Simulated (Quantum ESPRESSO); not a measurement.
# puckered SnS, 1 layer, stepped through strain along the second axis, part 5 of 6

Aim: how the results for puckered SnS, 1 layer change with strain along the second axis.

Quantum ESPRESSO 7.5; plane-wave DFT, PBE, GBRV ultrasoft pseudopotentials.

So far. Step 6 (Bands along a path, -4 %): Along this path the valence top lies near X and the conduction bottom at Γ. Step 7 (Relaxing the ions, -3 %): The relaxation lowers the energy by 2 meV an atom.

## (9) Relaxing the ions, 3 %

m7.relax.in reads:

```
&control
  prefix = 'm7.relax'
  outdir = './out'
  pseudo_dir = './pseudo'
  nstep = 40
  forc_conv_thr = 0.0003
  calculation = 'relax'
  tstress = .true.
/
&system
  ibrav = 0
  nat = 4
  ntyp = 2
  ecutwfc = 50
  ecutrho = 250
  occupations = 'smearing'
  smearing = 'fd'
  degauss = 0.002
/
&electrons
  conv_thr = 1e-09
  mixing_beta = 0.4
  electron_maxstep = 120
  mixing_mode = 'plain'
/
&ions
/
ATOMIC_SPECIES
  Sn  118.7100  sn_pbe_v1.4.uspp.F.UPF
  S   32.0600  s_pbe_v1.4.uspp.F.UPF
CELL_PARAMETERS angstrom
  4.20653114400000 0.00000000000000 0.00000000000000
  0.00000000000000 4.16815140202000 0.00000000000000
  0.00000000000000 0.00000000000000 17.63760000000000
ATOMIC_POSITIONS crystal
  Sn  0.032237732800 0.000000000000 0.417624779700
  S   0.467762267200 0.500000000000 0.436205084800
  S   0.967762267200 0.000000000000 0.563794915200
  Sn  0.532237732800 0.500000000000 0.582375220300
K_POINTS automatic
  8 8 1 0 0 0
```

Launch:

```console
$ OMP_NUM_THREADS=1 mpirun -n 4 pw.x -nk 4 -in m7.relax.in > m7.relax.out
```

The log of the run:

```text
[banner, memory and clock lines left out]
Program PWSCF v.7.5 starts
[...]
Message from routine setup:
[...]
number of electrons       =        40.00
     number of Kohn-Sham states=           24
     kinetic-energy cutoff     =      50.0000  Ry
     charge density cutoff     =     250.0000  Ry
[...]
number of k points=    25  Fermi-Dirac smearing, width (Ry)=  0.0020
[...]
Dense  grid:   139189 G-vectors     FFT dimensions: (  48,  40, 180)
[...]
negative rho (up, down):  2.756E-04 0.000E+00
     Starting wfcs are   26 randomized atomic wfcs
[...]
negative rho (up, down):  9.712E-05 0.000E+00
[...]
estimated scf accuracy    <       1.32468513 Ry
[...]
negative rho (up, down):  1.831E-04 0.000E+00
[...]
estimated scf accuracy    <       0.10848290 Ry
[...]
negative rho (up, down):  2.659E-04 0.000E+00
[...]
estimated scf accuracy    <       0.01114579 Ry
[...]
negative rho (up, down):  3.578E-04 0.000E+00
[...]
estimated scf accuracy    <       0.00156627 Ry
[...]
negative rho (up, down):  3.648E-04 0.000E+00
[...]
estimated scf accuracy    <       0.00010116 Ry
[...]
negative rho (up, down):  3.723E-04 0.000E+00
[...]
estimated scf accuracy    <       0.00002359 Ry
[...]
negative rho (up, down):  3.839E-04 0.000E+00
[...]
estimated scf accuracy    <       0.00001128 Ry
[...]
negative rho (up, down):  3.855E-04 0.000E+00
[...]
estimated scf accuracy    <       0.00000120 Ry
[...]
negative rho (up, down):  3.870E-04 0.000E+00
[...]
estimated scf accuracy    <       0.00000039 Ry
[...]
negative rho (up, down):  3.877E-04 0.000E+00
[...]
estimated scf accuracy    <       0.00000002 Ry
[...]
negative rho (up, down):  3.882E-04 0.000E+00
[...]
estimated scf accuracy    <       0.00000002 Ry
[...]
negative rho (up, down):  3.884E-04 0.000E+00
[...]
estimated scf accuracy    <          6.5E-09 Ry
[...]
negative rho (up, down):  3.888E-04 0.000E+00
[...]
the Fermi energy is    -0.0154 ev
!    total energy              =    -366.80480428 Ry
     estimated scf accuracy    <          1.8E-10 Ry
     smearing contrib. (-TS)   =      -0.00000000 Ry
     internal energy E=F+TS    =    -366.80480428 Ry
[...]
one-electron contribution =   -1046.64374964 Ry
     hartree contribution      =     535.81668126 Ry
     xc contribution           =    -102.73445246 Ry
     ewald contribution        =     246.75671656 Ry
     convergence has been achieved in  13 iterations
     negative rho (up, down):  3.888E-04 0.000E+00
[...]
Total force =     0.008258     Total SCF correction =     0.000034
[...]
negative rho (up, down):  3.888E-04 0.000E+00
[...]
negative rho (up, down):  3.900E-04 0.000E+00
[...]
negative rho (up, down):  3.903E-04 0.000E+00
[...]
estimated scf accuracy    <       0.00000619 Ry
[...]
negative rho (up, down):  3.903E-04 0.000E+00
[...]
estimated scf accuracy    <       0.00000061 Ry
[...]
negative rho (up, down):  3.904E-04 0.000E+00
[...]
estimated scf accuracy    <       0.00000014 Ry
[...]
negative rho (up, down):  3.904E-04 0.000E+00
[...]
estimated scf accuracy    <       0.00000003 Ry
[...]
negative rho (up, down):  3.904E-04 0.000E+00
[...]
estimated scf accuracy    <          2.1E-09 Ry
[...]
negative rho (up, down):  3.903E-04 0.000E+00
[...]
the Fermi energy is    -0.0143 ev
!    total energy              =    -366.80486842 Ry
     estimated scf accuracy    <          3.1E-10 Ry
     smearing contrib. (-TS)   =      -0.00000000 Ry
     internal energy E=F+TS    =    -366.80486842 Ry
[...]
one-electron contribution =   -1047.50727710 Ry
     hartree contribution      =     536.24514330 Ry
     xc contribution           =    -102.73693983 Ry
     ewald contribution        =     247.19420520 Ry
     convergence has been achieved in   6 iterations
     negative rho (up, down):  3.903E-04 0.000E+00
[...]
Total force =     0.007295     Total SCF correction =     0.000090
[...]
negative rho (up, down):  3.903E-04 0.000E+00
[...]
WARNING: bfgs curvature condition failed, Theta= 0.909
[...]
negative rho (up, down):  3.917E-04 0.000E+00
[...]
negative rho (up, down):  3.920E-04 0.000E+00
[...]
estimated scf accuracy    <       0.00000722 Ry
[...]
negative rho (up, down):  3.920E-04 0.000E+00
[...]
estimated scf accuracy    <       0.00000071 Ry
[...]
negative rho (up, down):  3.922E-04 0.000E+00
[...]
estimated scf accuracy    <       0.00000017 Ry
[...]
negative rho (up, down):  3.922E-04 0.000E+00
[...]
estimated scf accuracy    <       0.00000003 Ry
[...]
negative rho (up, down):  3.921E-04 0.000E+00
[...]
estimated scf accuracy    <          2.8E-09 Ry
[...]
negative rho (up, down):  3.921E-04 0.000E+00
[...]
estimated scf accuracy    <          2.0E-10 Ry
[...]
negative rho (up, down):  3.921E-04 0.000E+00
[...]
estimated scf accuracy    <          4.8E-11 Ry
[...]
negative rho (up, down):  3.921E-04 0.000E+00
[...]
the Fermi energy is    -0.0123 ev
!    total energy              =    -366.80492996 Ry
     estimated scf accuracy    <          9.6E-12 Ry
     smearing contrib. (-TS)   =      -0.00000000 Ry
     internal energy E=F+TS    =    -366.80492996 Ry
[...]
one-electron contribution =   -1048.42594438 Ry
     hartree contribution      =     536.70100600 Ry
     xc contribution           =    -102.73955206 Ry
     ewald contribution        =     247.65956048 Ry
     convergence has been achieved in   8 iterations
     negative rho (up, down):  3.921E-04 0.000E+00
[...]
Total force =     0.006234     Total SCF correction =     0.000017
[...]
negative rho (up, down):  3.921E-04 0.000E+00
[...]
negative rho (up, down):  3.942E-04 0.000E+00
[...]
negative rho (up, down):  3.949E-04 0.000E+00
[...]
estimated scf accuracy    <       0.00001515 Ry
[...]
negative rho (up, down):  3.950E-04 0.000E+00
[...]
estimated scf accuracy    <       0.00000159 Ry
[...]
negative rho (up, down):  3.953E-04 0.000E+00
[...]
estimated scf accuracy    <       0.00000039 Ry
[...]
negative rho (up, down):  3.953E-04 0.000E+00
[...]
estimated scf accuracy    <       0.00000007 Ry
[...]
negative rho (up, down):  3.952E-04 0.000E+00
[...]
estimated scf accuracy    <          6.5E-09 Ry
[...]
negative rho (up, down):  3.952E-04 0.000E+00
[...]
estimated scf accuracy    <          1.0E-09 Ry
[...]
negative rho (up, down):  3.952E-04 0.000E+00
[...]
estimated scf accuracy    <          1.2E-10 Ry
[...]
negative rho (up, down):  3.952E-04 0.000E+00
[...]
estimated scf accuracy    <          7.2E-11 Ry
[...]
negative rho (up, down):  3.952E-04 0.000E+00
[...]
the Fermi energy is    -0.0078 ev
!    total energy              =    -366.80500680 Ry
     estimated scf accuracy    <          6.1E-12 Ry
     smearing contrib. (-TS)   =      -0.00000000 Ry
     internal energy E=F+TS    =    -366.80500680 Ry
[...]
one-electron contribution =   -1049.74117664 Ry
     hartree contribution      =     537.35341113 Ry
     xc contribution           =    -102.74330694 Ry
     ewald contribution        =     248.32606565 Ry
     convergence has been achieved in   9 iterations
     negative rho (up, down):  3.952E-04 0.000E+00
[...]
Total force =     0.004957     Total SCF correction =     0.000013
[...]
negative rho (up, down):  3.952E-04 0.000E+00
[...]
negative rho (up, down):  3.982E-04 0.000E+00
[...]
negative rho (up, down):  3.994E-04 0.000E+00
[...]
estimated scf accuracy    <       0.00003240 Ry
[...]
negative rho (up, down):  3.998E-04 0.000E+00
[...]
estimated scf accuracy    <       0.00000354 Ry
[...]
negative rho (up, down):  4.003E-04 0.000E+00
[...]
estimated scf accuracy    <       0.00000091 Ry
[...]
negative rho (up, down):  4.004E-04 0.000E+00
[...]
estimated scf accuracy    <       0.00000015 Ry
[...]
negative rho (up, down):  4.003E-04 0.000E+00
[...]
estimated scf accuracy    <       0.00000002 Ry
[...]
negative rho (up, down):  4.004E-04 0.000E+00
[...]
estimated scf accuracy    <          1.2E-09 Ry
[...]
negative rho (up, down):  4.004E-04 0.000E+00
[...]
estimated scf accuracy    <          2.6E-10 Ry
[...]
negative rho (up, down):  4.004E-04 0.000E+00
[...]
estimated scf accuracy    <          1.3E-10 Ry
[...]
negative rho (up, down):  4.004E-04 0.000E+00
[...]
the Fermi energy is     0.0012 ev
!    total energy              =    -366.80508957 Ry
     estimated scf accuracy    <          5.0E-12 Ry
     smearing contrib. (-TS)   =      -0.00000000 Ry
     internal energy E=F+TS    =    -366.80508957 Ry
[...]
one-electron contribution =   -1051.61548287 Ry
     hartree contribution      =     538.28298962 Ry
     xc contribution           =    -102.74864490 Ry
     ewald contribution        =     249.27604857 Ry
     convergence has been achieved in   9 iterations
     negative rho (up, down):  4.004E-04 0.000E+00
[...]
Total force =     0.003737     Total SCF correction =     0.000008
[...]
negative rho (up, down):  4.004E-04 0.000E+00
[...]
negative rho (up, down):  4.040E-04 0.000E+00
[...]
negative rho (up, down):  4.060E-04 0.000E+00
[...]
estimated scf accuracy    <       0.00006311 Ry
[...]
negative rho (up, down):  4.068E-04 0.000E+00
[...]
estimated scf accuracy    <       0.00000864 Ry
[...]
negative rho (up, down):  4.077E-04 0.000E+00
[...]
estimated scf accuracy    <       0.00000232 Ry
[...]
negative rho (up, down):  4.079E-04 0.000E+00
[...]
estimated scf accuracy    <       0.00000030 Ry
[...]
negative rho (up, down):  4.079E-04 0.000E+00
[...]
estimated scf accuracy    <       0.00000005 Ry
[...]
negative rho (up, down):  4.080E-04 0.000E+00
[...]
estimated scf accuracy    <       0.00000004 Ry
[...]
negative rho (up, down):  4.080E-04 0.000E+00
[...]
estimated scf accuracy    <          2.0E-09 Ry
[...]
negative rho (up, down):  4.080E-04 0.000E+00
[...]
estimated scf accuracy    <          2.0E-09 Ry
[...]
negative rho (up, down):  4.081E-04 0.000E+00
[...]
estimated scf accuracy    <          2.2E-10 Ry
[...]
negative rho (up, down):  4.081E-04 0.000E+00
[...]
the Fermi energy is     0.0199 ev
!    total energy              =    -366.80514904 Ry
     estimated scf accuracy    <          7.1E-12 Ry
     smearing contrib. (-TS)   =      -0.00000000 Ry
     internal energy E=F+TS    =    -366.80514904 Ry
[...]
one-electron contribution =   -1054.20986779 Ry
     hartree contribution      =     539.56922858 Ry
     xc contribution           =    -102.75597610 Ry
     ewald contribution        =     250.59146627 Ry
     convergence has been achieved in  10 iterations
     negative rho (up, down):  4.081E-04 0.000E+00
[...]
Total force =     0.004078     Total SCF correction =     0.000013
[...]
negative rho (up, down):  4.081E-04 0.000E+00
[...]
negative rho (up, down):  4.091E-04 0.000E+00
[...]
negative rho (up, down):  4.094E-04 0.000E+00
[...]
estimated scf accuracy    <       0.00000281 Ry
[...]
negative rho (up, down):  4.095E-04 0.000E+00
[...]
estimated scf accuracy    <       0.00000051 Ry
[...]
negative rho (up, down):  4.096E-04 0.000E+00
[...]
estimated scf accuracy    <       0.00000010 Ry
[...]
negative rho (up, down):  4.096E-04 0.000E+00
[...]
estimated scf accuracy    <       0.00000001 Ry
[...]
negative rho (up, down):  4.096E-04 0.000E+00
[...]
estimated scf accuracy    <          2.7E-09 Ry
[...]
negative rho (up, down):  4.096E-04 0.000E+00
[...]
estimated scf accuracy    <          3.2E-10 Ry
[...]
negative rho (up, down):  4.096E-04 0.000E+00
[...]
estimated scf accuracy    <          8.2E-11 Ry
[...]
negative rho (up, down):  4.096E-04 0.000E+00
[...]
the Fermi energy is     0.0286 ev
!    total energy              =    -366.80516547 Ry
     estimated scf accuracy    <          4.1E-12 Ry
     smearing contrib. (-TS)   =      -0.00000000 Ry
     internal energy E=F+TS    =    -366.80516547 Ry
[...]
one-electron contribution =   -1054.50454351 Ry
     hartree contribution      =     539.71506428 Ry
     xc contribution           =    -102.75671058 Ry
     ewald contribution        =     250.74102433 Ry
     convergence has been achieved in   8 iterations
     negative rho (up, down):  4.096E-04 0.000E+00
[...]
Total force =     0.003824     Total SCF correction =     0.000006
[...]
negative rho (up, down):  4.096E-04 0.000E+00
[...]
negative rho (up, down):  4.101E-04 0.000E+00
[...]
negative rho (up, down):  4.104E-04 0.000E+00
[...]
the Fermi energy is     0.0528 ev
!    total energy              =    -366.80520599 Ry
     estimated scf accuracy    <          5.0E-12 Ry
     smearing contrib. (-TS)   =      -0.00000000 Ry
     internal energy E=F+TS    =    -366.80520599 Ry
[...]
one-electron contribution =   -1054.29117041 Ry
     hartree contribution      =     539.60821890 Ry
     xc contribution           =    -102.75564498 Ry
     ewald contribution        =     250.63339050 Ry
     convergence has been achieved in   9 iterations
     negative rho (up, down):  4.117E-04 0.000E+00
[...]
Total force =     0.001982     Total SCF correction =     0.000015
[...]
negative rho (up, down):  4.117E-04 0.000E+00
[...]
negative rho (up, down):  4.118E-04 0.000E+00
[...]
negative rho (up, down):  4.122E-04 0.000E+00
[...]
estimated scf accuracy    <       0.00000721 Ry
[...]
negative rho (up, down):  4.125E-04 0.000E+00
[...]
estimated scf accuracy    <       0.00000134 Ry
[...]
negative rho (up, down):  4.126E-04 0.000E+00
[...]
estimated scf accuracy    <       0.00000011 Ry
[...]
negative rho (up, down):  4.126E-04 0.000E+00
[...]
estimated scf accuracy    <       0.00000002 Ry
[...]
negative rho (up, down):  4.126E-04 0.000E+00
[...]
estimated scf accuracy    <          4.0E-09 Ry
[...]
negative rho (up, down):  4.127E-04 0.000E+00
[...]
estimated scf accuracy    <          8.3E-10 Ry
[...]
negative rho (up, down):  4.127E-04 0.000E+00
[...]
estimated scf accuracy    <          8.7E-10 Ry
[...]
negative rho (up, down):  4.127E-04 0.000E+00
[...]
the Fermi energy is     0.0714 ev
!    total energy              =    -366.80521834 Ry
     estimated scf accuracy    <          3.1E-12 Ry
     smearing contrib. (-TS)   =      -0.00000000 Ry
     internal energy E=F+TS    =    -366.80521834 Ry
[...]
```

Wall time 13 min (4 MPI ranks of Intel Xeon Platinum 8259CL at 2.50GHz (Skylake/Cascade Lake), shared host); peak memory 1.1 GiB; 53 min of CPU time.

The steps of the relaxation:

| step | energy less that of the first step (eV) | largest force (eV/Å) |
| --- | --- | --- |
| 1 | 0.0000 | 0.1425 |
| 2 | -0.0009 | 0.1248 |
| 3 | -0.0017 | 0.1038 |
| 4 | -0.0028 | 0.0756 |
| 5 | -0.0039 | 0.0573 |
| 6 | -0.0047 | 0.0693 |
| 7 | -0.0049 | 0.0633 |
| 8 | -0.0052 | 0.0521 |
| 9 | -0.0055 | 0.0331 |
| 10 | -0.0056 | 0.0134 |
| 11 | -0.0057 | 0.0143 |
| 12 | -0.0057 | 0.0147 |
| 13 | -0.0057 | 0.0149 |
| 14 | -0.0058 | 0.0143 |
| 15 | -0.0058 | 0.0124 |
| 16 | -0.0059 | 0.0078 |

The atoms that moved most (Å):

| atom | dx | dy | dz | length |
| --- | --- | --- | --- | --- |
| Sn4 | 0.009 | 0.000 | -0.036 | 0.037 |
| Sn1 | 0.009 | 0.000 | 0.036 | 0.037 |
| S3 | -0.009 | 0.000 | 0.028 | 0.030 |
| S2 | -0.009 | 0.000 | -0.028 | 0.030 |

The relaxed structure:

```xyz
4
Lattice="4.2065 0.0000 0.0000 0.0000 4.1682 0.0000 0.0000 0.0000 17.6376" Properties=species:S:1:pos:R:3
Sn    0.1449    0.0000    7.4019
S     1.9583    2.0841    7.6654
S     4.0616    0.0000    9.9722
Sn    2.2482    2.0841   10.2357
```

The relaxation lowers the energy by 1 meV an atom.

Read from the output:

```
free energy  : -4990.6395 eV
Fermi energy : 0.086 eV
```

## (10) Ground state, 3 %

m7.scf.in reads:

```
&control
  prefix = 'm7.scf'
  outdir = './out'
  pseudo_dir = './pseudo'
  calculation = 'scf'
  tprnfor = .true.
/
&system
  ibrav = 0
  nat = 4
  ntyp = 2
  ecutwfc = 40
  ecutrho = 200
  occupations = 'smearing'
  smearing = 'fd'
  degauss = 0.002
  nbnd = 24
/
&electrons
  conv_thr = 1e-09
  mixing_beta = 0.4
  electron_maxstep = 120
  mixing_mode = 'plain'
/
ATOMIC_SPECIES
  Sn  118.7100  sn_pbe_v1.4.uspp.F.UPF
  S   32.0600  s_pbe_v1.4.uspp.F.UPF
CELL_PARAMETERS angstrom
  4.20653114400000 0.00000000000000 0.00000000000000
  0.00000000000000 4.16815140202000 0.00000000000000
  0.00000000000000 0.00000000000000 17.63760000000000
ATOMIC_POSITIONS crystal
  Sn  0.034452443900 0.000000000000 0.419667530000
  S   0.465547556100 0.500000000000 0.434605184400
  S   0.965547556100 0.000000000000 0.565394815600
  Sn  0.534452443900 0.500000000000 0.580332470000
K_POINTS automatic
  8 8 1 0 0 0
```

Launch:

```console
$ OMP_NUM_THREADS=1 mpirun -n 4 pw.x -nk 4 -in m7.scf.in > m7.scf.out
```

The log of the run:

```text
[banner, memory and clock lines left out]
Program PWSCF v.7.5 starts
[...]
Message from routine setup:
[...]
number of electrons       =        40.00
     number of Kohn-Sham states=           24
     kinetic-energy cutoff     =      40.0000  Ry
     charge density cutoff     =     200.0000  Ry
[...]
number of k points=    25  Fermi-Dirac smearing, width (Ry)=  0.0020
[...]
Dense  grid:    99595 G-vectors     FFT dimensions: (  36,  36, 160)
[...]
negative rho (up, down):  3.014E-04 0.000E+00
     Starting wfcs are   26 randomized atomic wfcs
[...]
negative rho (up, down):  4.175E-05 0.000E+00
[...]
estimated scf accuracy    <       1.29709306 Ry
[...]
negative rho (up, down):  8.499E-06 0.000E+00
[...]
estimated scf accuracy    <       0.11692931 Ry
[...]
negative rho (up, down):  1.017E-05 0.000E+00
[...]
estimated scf accuracy    <       0.00992865 Ry
[...]
negative rho (up, down):  6.924E-05 0.000E+00
[...]
estimated scf accuracy    <       0.00168454 Ry
[...]
negative rho (up, down):  4.487E-05 0.000E+00
[...]
estimated scf accuracy    <       0.00065281 Ry
[...]
negative rho (up, down):  5.080E-05 0.000E+00
[...]
estimated scf accuracy    <       0.00001756 Ry
[...]
negative rho (up, down):  5.279E-05 0.000E+00
[...]
estimated scf accuracy    <       0.00000966 Ry
[...]
negative rho (up, down):  5.489E-05 0.000E+00
[...]
estimated scf accuracy    <       0.00000033 Ry
[...]
negative rho (up, down):  5.646E-05 0.000E+00
[...]
estimated scf accuracy    <       0.00000022 Ry
[...]
negative rho (up, down):  5.745E-05 0.000E+00
[...]
estimated scf accuracy    <       0.00000007 Ry
[...]
negative rho (up, down):  5.808E-05 0.000E+00
[...]
estimated scf accuracy    <          2.7E-09 Ry
[...]
negative rho (up, down):  5.906E-05 0.000E+00
[...]
the Fermi energy is     0.0877 ev
!    total energy              =    -366.79256776 Ry
     estimated scf accuracy    <          6.0E-10 Ry
     smearing contrib. (-TS)   =      -0.00000000 Ry
     internal energy E=F+TS    =    -366.79256776 Ry
[...]
one-electron contribution =   -1054.48994225 Ry
     hartree contribution      =     539.71755299 Ry
     xc contribution           =    -102.75462557 Ry
     ewald contribution        =     250.73444706 Ry
     convergence has been achieved in  12 iterations
     negative rho (up, down):  5.906E-05 0.000E+00
[...]
Total force =     0.000480     Total SCF correction =     0.000041
[...]
```

It took 42 s on 4 MPI ranks; peak memory 0.74 GiB.

Read from the output:

- free energy: -4990.4671 eV
- Fermi energy: 0.0877 eV
- valence top, on the run's zero: -0.7362 eV
- conduction bottom, on the run's zero: 0.7797 eV
- gap by band count: 1.516 eV

(Part 5 of 6 ends here.)

[Logs are printed without paths, hosts, clocks, repeated set-up lines and the standing remarks that a program may print on its own settings, such as how far it seeks lower states.]

[Hosts, paths, dates, database ids (printed as entryN), source tags and the programs' standing remarks are cut or masked in the printed files.]

[Maps of the electrostatic potential energy from the unnamed code leave out the sawtooth potential of an applied field or a dipole correction, so their vacuum need not be flat; planar profiles and work functions include it.]
